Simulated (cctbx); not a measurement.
**Diagnosing a refinement**

Cell a = 5.3210 Å, b = 3.3940 Å, c = 5.8810 Å, α = 90.00°, β = 90.40°, γ = 90.00°; space group Pm (no. 6).

The data are simulated with cctbx, not measured: synchrotron X-rays, λ = 0.7749 Å, to d = 0.77 Å, 50 % of the full sphere, strongest reflection 70000 counts, noise from counting, a 4 % proportional error and a noise floor of 8 counts (s.d.); no absorption.

An anisotropic refinement with weights 1/σ² prints:

```text
Rint 0.024, 382 unique reflections to 0.77 A
cycle     R1     wR2    GooF  max shift (A)
   1  0.0544  0.1576   3.709   0.00706
   2  0.0505  0.1367   3.217   0.00004
final R1 0.0505 wR2 0.1367 GooF 3.217  parameters 48  data/parameter 8.0
atom        x        y        z      Ueq    occ   su(xyz)  su(Uiso or U11)
As1    0.28524  0.50000  0.07692   0.0146  1.000  0.00040  0.0015
As2    0.20973  0.00000  0.58571   0.0209  1.000  0.00042  0.0019
Fe1    0.00227  0.50000  0.80423   0.0195  1.000  0.00067  0.0019
Fe2    0.49491  0.50000  0.69722   0.0125  1.000  0.00053  0.0016
Fe3    0.99940  0.00000  0.20918   0.0182  1.000  0.00058  0.0016
Cr1    0.49798  0.00000  0.29045   0.0157  1.000  0.00076  0.0021
P1     0.80830  0.50000  0.41823   0.0202  1.000  0.00117  0.0035
P2     0.70951  0.00000  0.91738   0.0205  1.000  0.00123  0.0041
Flack x: 0.95(2)
Hooft y: 1.038(22)  Bijvoet pairs: 132
difference map: max 1.32 min -1.01 rms 0.29
Q1    0.4851  0.0000  0.7204    1    1.32  1.66 A from P2
Q2    0.5071  0.5000  0.3064    1    1.25  1.70 A from Cr1
Q3    0.2987  0.5000  0.0711    1    1.21  0.08 A from As1
Q4    0.0049  0.0000  0.6934    1    1.18  1.26 A from As2
Q5    0.9896  0.5000  0.2737    1    1.15  1.29 A from P1
Q6    0.1904  0.0000  0.5908    1    1.14  0.11 A from As2
```

Q: Accept it or mend it, and why?

Mend it. The fault: the structure inverted. Against the right model at the same level, R1 goes from 0.0156 to 0.0505 and GooF from 0.97 to 3.22 and the top difference peak, 1.3 e/Å³, lies 1.66 Å from P2. Only the Bijvoet differences see the inversion, so R1 moves little while x goes to 1 − x. Flack x = 0.95 with s.u. 0.02: x is within 3 s.u. of 1: the model is inverted.

The compound is CrFe3As2P2. The right model at the same level gives:

```text
Rint 0.024, 382 unique reflections to 0.77 A
cycle     R1     wR2    GooF  max shift (A)
   1  0.0237  0.0727   1.711   0.00462
   2  0.0156  0.0411   0.968   0.00000
final R1 0.0156 wR2 0.0411 GooF 0.968  parameters 48  data/parameter 8.0
atom        x        y        z      Ueq    occ   su(xyz)  su(Uiso or U11)
As1    0.71422  0.50000  0.92325   0.0147  1.000  0.00012  0.0004
As2    0.79079  0.00000  0.41513   0.0201  1.000  0.00013  0.0006
Fe1   -0.00239  0.50000  0.19520   0.0191  1.000  0.00020  0.0005
Fe2    0.50457  0.50000  0.30312   0.0119  1.000  0.00016  0.0005
Fe3    0.00092  0.00000  0.79017   0.0177  1.000  0.00017  0.0005
Cr1    0.50175  0.00000  0.70909   0.0157  1.000  0.00022  0.0006
P1     0.19274  0.50000  0.58114   0.0185  1.000  0.00034  0.0010
P2     0.29123  0.00000  0.08220   0.0205  1.000  0.00037  0.0012
Flack x: -0.014(15)
Hooft y: -0.012(21)  Bijvoet pairs: 132
difference map: max 0.38 min -0.54 rms 0.12
Q1    0.2096  0.0000  0.4636    1    0.39  1.83 A from P1
Q2    0.6570  0.5000  0.1244    1    0.36  1.22 A from As1
Q3    0.3647  0.1836  0.7192    2    0.36  0.96 A from Cr1
Q4    0.3746  0.5000  0.1876    1    0.33  0.97 A from Fe2
Q5    0.8421  0.1579  0.3544    2    0.33  0.70 A from As2
Q6    0.8361  0.3102  0.9706    2    0.32  0.95 A from As1
```

Isotropic U is held between 0.0001 and 1 Å² by the program, and listed peak heights are interpolated, so they can pass the grid's maximum.

The model was made for the exercise: a known structure type with other elements put in, its volume estimated, not relaxed; displacement parameters are assumed.

Measured cost of the runs behind these results (cctbx, CrFe3As2P2), all on 1 thread of Arm Neoverse V2, shared host:

| run | wall time |
| --- | --- |
| refinement | 0.37 s |
| refinement (altered settings) | 0.38 s |

[Middle refinement cycles are left out of these outputs.]

[Logs are printed without paths, hosts, clocks, repeated set-up lines and the standing remarks that a program may print on its own settings, such as how far it seeks lower states.]
